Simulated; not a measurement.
# Debugging a many-body input for SnTe (puckered monolayer (GeS type))

Aim: the G0W0 gap of SnTe (puckered monolayer (GeS type)). The first input has a fault.

Program: an electronic-structure code. Level of theory: G0W0 on PBE, plane waves, PAW. Results are calculated unless marked as measured.

### Step 1. Starting point

The cell holds 4 atoms: 2 Sn and 2 Te. Cell: a = 4.559 Å, b = 4.562 Å, c = 29.500 Å, α = 90.0°, β = 90.0°, γ = 90.0°. Vacuum lies along c.

Structure file:

```cif
data_structure
_symmetry_space_group_name_H-M 'P 1'
_symmetry_Int_Tables_number 1
_cell_length_a 4.5594
_cell_length_b 4.5617
_cell_length_c 29.5000
_cell_angle_alpha 90.000
_cell_angle_beta 90.000
_cell_angle_gamma 90.000
_cell_volume 613.56
loop_
_atom_site_label
_atom_site_type_symbol
_atom_site_fract_x
_atom_site_fract_y
_atom_site_fract_z
_atom_site_occupancy
Sn1 Sn 0.05531 0.00000 0.54522 1
Te2 Te 0.54469 0.50000 0.55352 1
Sn3 Sn 0.55531 0.50000 0.45478 1
Te4 Te 0.04469 0.00000 0.44648 1
```

The structure was relaxed with PBE. The runs that relaxed it are not among those shown. Spin-orbit coupling is left out unless a step names it. The default PAW set here is soft_2. Its files were made with PBE. The Coulomb interaction is cut off across the vacuum.

### Step 2. First try

input.yaml

```yaml
crystal:
  lattice:
    - [4.5594486497, 0.0, 0.0]
    - [0.0, 4.5616783254, 0.0]
    - [0.0, 0.0, 29.5]
  atoms:
    - { symbol: Sn, position: [0.0553144511, 0.0, 0.5452180727] }
    - { symbol: Te, position: [0.5446855489, 0.5, 0.5535172982] }
    - { symbol: Sn, position: [0.5553144511, 0.5, 0.4547819273] }
    - { symbol: Te, position: [0.0446855489, 0.0, 0.4464827018] }
  periodic: [true, true, false]
kpoints:
  mp_grid: { grid: [4, 4, 1] }
hamiltonian:
  xc: pbe
scf:
  occupations: { method: fixed }
gw:
  n_empty_bands: 2
  ecut_chi: 80
  qp_bands: [v2, c2]
  qp_kpoints: band_edges
  screening: { model: contour_deformation }
```

Command:

```sh
dft run input.yaml --threads 3 --pin off --max-ram 92160MiB --backend cuda --events-out ev --progress --plain --runs-dir out --devices 1 --max-vram 13GiB
```

Numbers of over 12 decimals in the logs are rounded to 6 here.

Log:

```text
GPUs: using 1 of 1 available (devices: 1).
Engine: dft, x86_64-unknown-linux-gnu
Pseudopotentials: kind: paw
Pseudopotential: Sn, paw, valence charge 14, recommended cutoff 420 eV (normal), Sn.paw
Pseudopotential: Te, paw, valence charge 16, recommended cutoff 420 eV (normal), Te.paw
Functional definition: PBE
  parameter kappa = 0.804
  parameter beta = 0.066725
  exchange = pbe_x(kappa = kappa, mu = beta*pi^2/3)
  correlation = pbe_c(beta = beta)
device memory: the entry about to start is reckoned to put 4.5 GiB on a device that reports 41.8 GiB free (of which the cap on the GPU budget leaves the run 13.0 GiB)
GPU FFT provider: cuFFT
GPU libraries: cuBLAS 13.8.2, cuFFT 12.4.0, cuSOLVER 12.3.4
Crystal: 4 atoms, lattice volume = 613.563 Å³
Basis set: ecut = 420 eV, 11979 PW (Γ)
Bands: 36, of which v1, the nominal top of the filled ones, is band 30 counted from 1 (29 counted from 0)
Symmetry: 4 space group operations
Space group: Pmn21 (ITA 31), of the structure as read, at distance tolerance 8.5e-5 Å
k-points: 9 of 16 (time reversal used)
Non-local potential: Sn, projectors of the file, l = 0: 2, l = 1: 2, l = 2: 2, l = 3: 2
Non-local potential: Te, projectors of the file, l = 0: 2, l = 1: 2, l = 2: 2, l = 3: 2
PAW form: soft (Blöchl's): semilocal exchange-correlation on the pseudo side does not see the compensation charge
PAW one-centre angular grid: Sn, 590 points (default); XC on 64 Gauss nodes
PAW one-centre angular grid: Te, 590 points (default); XC on 64 Gauss nodes
Initial density: superposition of atomic densities (neutral atoms: chi_scale 0, normalization atom), corrected by the library's trained network
Initial wavefunctions: pseudopotential atomic-orbital guess
GPU buffer pool allocated for 204800 grid points (all kernels)
GPU transforms: local potential and band sums: pruned to the plane-wave sphere, on 32×32×200
Functional: x = pbe(κ = 0.804, μ = 0.219515), c = pbe(β = 0.066725)
SCF iter   1: F=—  HF=-26009.274633 eV  |F-HF|=—  |Δ(HF+E_count)|=         —  Δρ=8.22e-4  dr2=3.65e-2  ethr=1.77e-3  ⟨swp⟩=8.1  Hψ=1411  notcnv=0  defer=30
preconditioner: auto → Resta (q_TF=auto, 1.852 Å⁻¹)  ε∞=1.8  [insulator: Δε(μ)=1.462 eV  Ē_g=7.572 eV  n_scr=60 (ndim 8)  ℏωp=6.7 eV  f_vac=0.748  ε∞_Penn≈1.8  vacuum switching on, ρ_ref=4.2e-3 e/Å³]
SCF iter   2: F=—  HF=-26009.264291 eV  |F-HF|=—  |Δ(HF+E_count)|=   1.03e-2  Δρ=5.13e-4  dr2=3.05e-3  ethr=6.08e-5  ⟨swp⟩=5.1  Hψ=905  notcnv=0  defer=37
SCF iter   3: F=—  HF=-26009.264159 eV  |F-HF|=—  |Δ(HF+E_count)|=   1.32e-4  Δρ=2.10e-4  dr2=8.67e-4  ethr=5.08e-6  ⟨swp⟩=3.7  Hψ=687  notcnv=0  defer=37
SCF iter   4: F=—  HF=-26009.264326 eV  |F-HF|=—  |Δ(HF+E_count)|=   1.67e-4  Δρ=6.22e-5  dr2=5.88e-5  ethr=1.44e-6  ⟨swp⟩=3.0  Hψ=454  notcnv=0  defer=37
SCF iter   5: F=—  HF=-26009.264328 eV  |F-HF|=—  |Δ(HF+E_count)|=   1.90e-6  Δρ=2.20e-5  dr2=4.93e-6  ethr=9.79e-8  ⟨swp⟩=3.7  Hψ=573  notcnv=0  defer=32
SCF iter   6: F=—  HF=-26009.264330 eV  |F-HF|=—  |Δ(HF+E_count)|=   2.63e-6  Δρ=5.90e-6  dr2=2.44e-7  ethr=8.22e-9  ⟨swp⟩=3.3  Hψ=573  notcnv=0  defer=32
SCF iter   7: F=-26009.264331 eV  HF=-26009.264331 eV  |F-HF|=8.23e-9  |Δ(HF+E_count)|=   2.15e-7  Δρ=1.37e-6  dr2=1.11e-8  ethr=1.67e-10  ⟨swp⟩=19.9  Hψ=1707  notcnv=0
SCF 1 converged in 7 iterations: F = -26009.264331 eV  dr2 = 1.11e-8
[...]
device memory: the entry about to start is reckoned to put 6.0 GiB (of the 6.1 GiB reckoned in all, the device holds 0.1 GiB already) on a device that reports 44.6 GiB free (of which the cap on the GPU budget leaves the run 12.9 GiB)
NSCF: frozen V_eff on 9 k-points
[...]
device memory: the entry about to start is reckoned to put 4.0 GiB on a device that reports 45.2 GiB free (of which the cap on the GPU budget leaves the run 13.0 GiB)
NSCF: frozen V_eff on 9 k-points
G₀W₀ screening: q 1/9
[... further progress lines ...]
[...]
--- Per-component energies (eV) ---
  E_band       = -1508.794396
  E_kinetic    = 729.641630
  E_local      = -92049.907506  (includes V_loc(G=0)·N_el)
  E_nonlocal   = -686.130483
  E_hartree    = 46178.887674
  E_xc         = -1013.659750
  E_vxc        = -399.359886  (∫ρ·V_xc dr)
  E_paw        = -17591.314990  (= ΣΔE_a)
  E_vpaw       = -1460.824040  (= ΣTr[D̂ρ^β])
  E_aug_tail   = -0.000388  (compensation charges beyond the density's cutoff)
  E_ewald      = 38423.219483
  E_smearing   = -0.000000  (= −TS)
  E_closure    = -0.000000  (closes the sum)
  Σ components = -26009.264331   (vs F -26009.264331, Δ=0.00e0)
--- Band table (eV; the first three rows and the last of 9) ---
  k-point 0: bands = [... 26 lower, -7.1155, -5.9908, -5.9781, -5.1977, -2.7527, -1.2036 (-1.2036°), -0.5580 (-0.5585°), -0.5478 (-0.5509°), ... 2 higher]
  k-point 1: bands = [... 26 lower, -6.4020, -5.6317, -5.3709, -4.8779, -2.8157, -2.2927, -2.2278, -1.3089 (-1.3089°), ... 2 higher]
  k-point 2: bands = [... 26 lower, -5.6029, -5.6029, -4.5613, -4.5613, -3.0575, -3.0575, -3.0284, -3.0284, ... 2 higher]
  k-point 8: bands = [... 26 lower, -7.4980, -7.4980, -6.0648, -6.0648, -1.3992, -1.3992, -0.6972, -0.6972, ... 2 higher]
  ° read free of the cell's end (the report's vacuum.weakly_bound_levels)
--- G₀W₀: contour deformation, 6 samples at zero and on the imaginary axis and 1 off it, 16 q-points, 2 empty bands' worth ---
  eigenvalues of the whole cell's RPA ε∞ on this k-mesh (on a slab, of 1 + 4πα/V) = 1.1578, 6.6178, 6.8633; static W/v taken at q = 0 is 0.386012
  gw.qp_kpoints: band_edges: 6 of 9 stored k-points solved, in 1 pass; an edge of the gap read off the rows below is read off those points alone
    valence top: of the k-points left out ik 7 came nearest to being solved in a further pass, in band 29 (counted from 1, as in the quasiparticle table): it holds the edge there only if its correction is more favourable than any solved in that band by at least 1.312 eV; those differ by 0.754 eV
    conduction bottom: of the k-points left out ik 5 came nearest to being solved in a further pass, in band 31 (counted from 1, as in the quasiparticle table): it holds the edge there only if its correction is more favourable than any solved in that band by at least 0.954 eV; those differ by 0.428 eV
  `?` marks the rows in doubt; gw_qp.tsv's column doubts and the gw_qp event give each row's grounds
    ik  band        ε_KS         Σx   Σc(E_QP)       V_xc       Z   E_QP_lin       E_QP  E_QP is
     0    29     -5.9781   -14.9178     2.3244   -12.8510  0.6627    -5.7235    -5.7205  root
     0    30     -5.1977   -14.8828     2.0104   -13.1531  0.6922    -4.9227    -4.9171  root
     0    31     -2.7527    -6.0648    -2.0730    -9.4245  0.7202    -1.2530    -1.4661  root ?
     0    32     -1.2036    -5.0115    -1.8490    -8.6928  0.7812     0.9643     0.6286  root ?
     1    29     -5.3709   -14.6751     1.9960   -13.0446  0.6877    -5.0147    -5.0054  root
     1    30     -4.8779   -14.2907     1.6359   -13.4661  0.7175    -4.1008    -4.0666  root
     1    31     -2.8157    -5.8628    -2.0342    -9.2318  0.7305    -1.2322    -1.4808  root ?
     1    32     -2.2927    -8.4941    -1.7793   -12.0521  0.7501    -0.1958    -0.5139  root ?
     2    29     -4.5613   -13.2874     1.3969   -12.8966  0.7228    -3.6016    -3.5552  root
     2    30     -4.5613   -13.2874     1.3969   -12.8966  0.7228    -3.6016    -3.5552  root
     2    31     -3.0575    -8.7278    -1.5415   -11.8826  0.7453    -1.2100    -1.4442  root ?
     2    32     -3.0575    -8.7278    -1.5415   -11.8826  0.7453    -1.2100    -1.4442  root ?
     3    29     -5.3726   -14.6757     1.9961   -13.0445  0.6877    -5.0169    -5.0077  root
     3    30     -4.8762   -14.2878     1.6479   -13.4650  0.7195    -4.0864    -4.0510  root
     3    31     -2.8132    -5.8621    -2.0349    -9.2311  0.7305    -1.2298    -1.4790  root ?
     3    32     -2.3006    -8.4977    -1.7496   -12.0429  0.7540    -0.1795    -0.5050  root ?
     4    29     -5.5034   -13.6499     1.7510   -12.5208  0.6720    -4.9145    -4.8814  root
     4    30     -4.5358   -14.8221     1.7046   -13.8521  0.7218    -3.8296    -3.8012  root
     4    31     -3.0603    -8.4432    -1.6528   -11.8107  0.7481    -1.0786    -1.3456  root ?
     4    32     -2.5116    -6.0099    -2.0754    -9.4334  0.7225    -0.9389    -1.1635  root ?
     6    29     -4.5656   -13.2747     1.3951   -12.8912  0.7239    -3.6009    -3.5540  root
     6    30     -4.5656   -13.2747     1.3951   -12.8912  0.7239    -3.6009    -3.5540  root
     6    31     -3.0577    -8.6083    -1.5771   -11.8012  0.7436    -1.2008    -1.4418  root ?
     6    32     -3.0577    -8.6083    -1.5771   -11.8012  0.7436    -1.2008    -1.4418  root ?
[key lines of the parts left out:]
SCF converged after 7 iterations
Free energy (F): -26009.264331 eV
Fermi energy:    -4.535795 eV
```

Wall time 19 s (1 × NVIDIA H100 80GB HBM3 (shared by 6 runs) with 3 threads of AMD EPYC 7R13 (Zen 3), shared host); peak memory 2.3 GiB; 17 s of CPU time.

Q: What is the fault?

The run ended normally, though the input holds a fault or crude settings.

The fault: two empty bands. The screening and the self-energy are sums over empty states, and two bands hold almost none of them; where the cut also splits a degenerate level, the program refuses for that.

It printed a gap of 2.07 eV, which is an artefact of the settings.

### Step 3. A better input

Now the one-shot GW correction: screening in the RPA, then the self-energy of the levels asked for.

Changes to input.yaml since step 2:

```diff
@@ -18,4 +18,4 @@
 gw:
-  n_empty_bands: 2
-  ecut_chi: 80
+  n_empty_bands: 747
+  ecut_chi: 66.0
   qp_bands: [v2, c2]
```

Log:

```text
GPUs: using 1 of 1 available (devices: 1).
[...]
GPU FFT provider: cuFFT
GPU libraries: cuBLAS 13.8.2, cuFFT 12.4.0, cuSOLVER 12.3.4
Crystal: 4 atoms, lattice volume = 613.563 Å³
Basis set: ecut = 420 eV, 11979 PW (Γ)
Bands: 36, of which v1, the nominal top of the filled ones, is band 30 counted from 1 (29 counted from 0)
[... 1 set-up line as in the run before ...]
[...]
k-points: 9 of 16 (time reversal used)
[...]
GPU buffer pool allocated for 204800 grid points (all kernels)
[...]
SCF iter   1: F=—  HF=-26009.274633 eV  |F-HF|=—  |Δ(HF+E_count)|=         —  Δρ=8.22e-4  dr2=3.65e-2  ethr=1.77e-3  ⟨swp⟩=8.1  Hψ=1411  notcnv=0  defer=30
[...]
SCF iter   7: F=-26009.264331 eV  HF=-26009.264331 eV  |F-HF|=8.23e-9  |Δ(HF+E_count)|=   2.15e-7  Δρ=1.37e-6  dr2=1.11e-8  ethr=1.67e-10  ⟨swp⟩=19.9  Hψ=1707  notcnv=0
SCF 1 converged in 7 iterations: F = -26009.264331 eV  dr2 = 1.11e-8
[...]
0    29     -5.9781   -14.9178     1.7757   -12.8510  0.6603    -6.2760    -6.2692  root
     0    30     -5.1977   -14.8828     1.4154   -13.1531  0.6807    -5.5179    -5.5120  root
     0    31     -2.7527    -6.0648    -3.2623    -9.4245  0.7049    -2.6549    -2.6554  root
     0    32     -1.2036    -5.0115    -3.7108    -8.6928  0.7076    -1.2331    -1.2332  root
     1    29     -5.3709   -14.6751     1.3177   -13.0446  0.6780    -5.6895    -5.6836  root
     1    30     -4.8779   -14.2907     0.6108   -13.4661  0.6894    -5.0939    -5.0917  root
     1    31     -2.8157    -5.8628    -3.2702    -9.2318  0.7075    -2.7164    -2.7169  root
     1    32     -2.2927    -8.4941    -3.3785   -12.0521  0.6923    -2.1113    -2.1131  root
[...]
6    29     -4.5656   -13.2747     0.1791   -12.8912  0.6959    -4.7719    -4.7700  root
     6    30     -4.5656   -13.2747     0.1791   -12.8912  0.6959    -4.7719    -4.7700  root
     6    31     -3.0577    -8.6083    -3.0491   -11.8012  0.6939    -2.9129    -2.9139  root
     6    32     -3.0577    -8.6083    -3.0491   -11.8012  0.6939    -2.9129    -2.9139  root
[key lines of the parts left out:]
SCF converged after 7 iterations
Free energy (F): -26009.264331 eV
Fermi energy:    -4.535795 eV
```

Wall time 46 s (1 × NVIDIA H100 80GB HBM3 (shared by 6 runs) with 3 threads); peak memory 3.4 GiB.

Numbers from this step:

| Quantity | Value |
| --- | --- |
| bands summed | 777 |
| plane waves in the screening matrix | 731 |
| q-points in the mesh | 16 |
| G0W0 gap on the mesh | 1.843 eV |
| k of the valence top | 0.25, 0.25, 0 |
| k of the conduction bottom | 0, -0.5, 0 |
| starting gap on the mesh | 1.476 eV |
| Z at the valence top | 0.6907 |
| Z at the conduction bottom | 0.6948 |
| least direct G0W0 gap on the computed points | 1.851 eV |

The gap on the mesh goes from 1.48 eV to 1.84 eV, a correction of +0.37 eV. Between the two edge states, bare exchange in place of the xc potential would open the gap by 4.12 eV, and correlation takes back 3.76 eV.

### Step 4. What came out

| Property | Result |
| --- | --- |
| first try | converged after 19 s |
| better run | G0W0 gap on the mesh 1.84 eV (4×4×1 mesh, 747 empty bands, screening to 66 eV) |

**Reading.** The second run differs in: empty bands and screening cutoff (eV). Bands and cutoff are finite, so the gap is not at the basis limit. The miss can reach some tenths of an eV and take either sign; the mesh is an error of its own. The mesh in the plane is coarse for a sheet; gap and any exciton binding can still move on denser ones. The many-body steps are scalar-relativistic: spin-orbit coupling is not in them.

[Paths, hosts, dates, memory and timing lines, banners, echoed tables and standing remarks are left out of the program output.]

[Logs are printed without paths, hosts, clocks, repeated set-up lines and the standing remarks that a program may print on its own settings, such as how far it seeks lower states.]

[Runs of the session that timed out or met a known fault of the program may be left out.]

[Cells called generated may have been cut or substituted from an entry of the Crystallography Open Database or the Materials Project.]

[Hosts, paths, dates, database ids (printed as entryN), source tags and the programs' standing remarks are cut or masked in the printed files.]
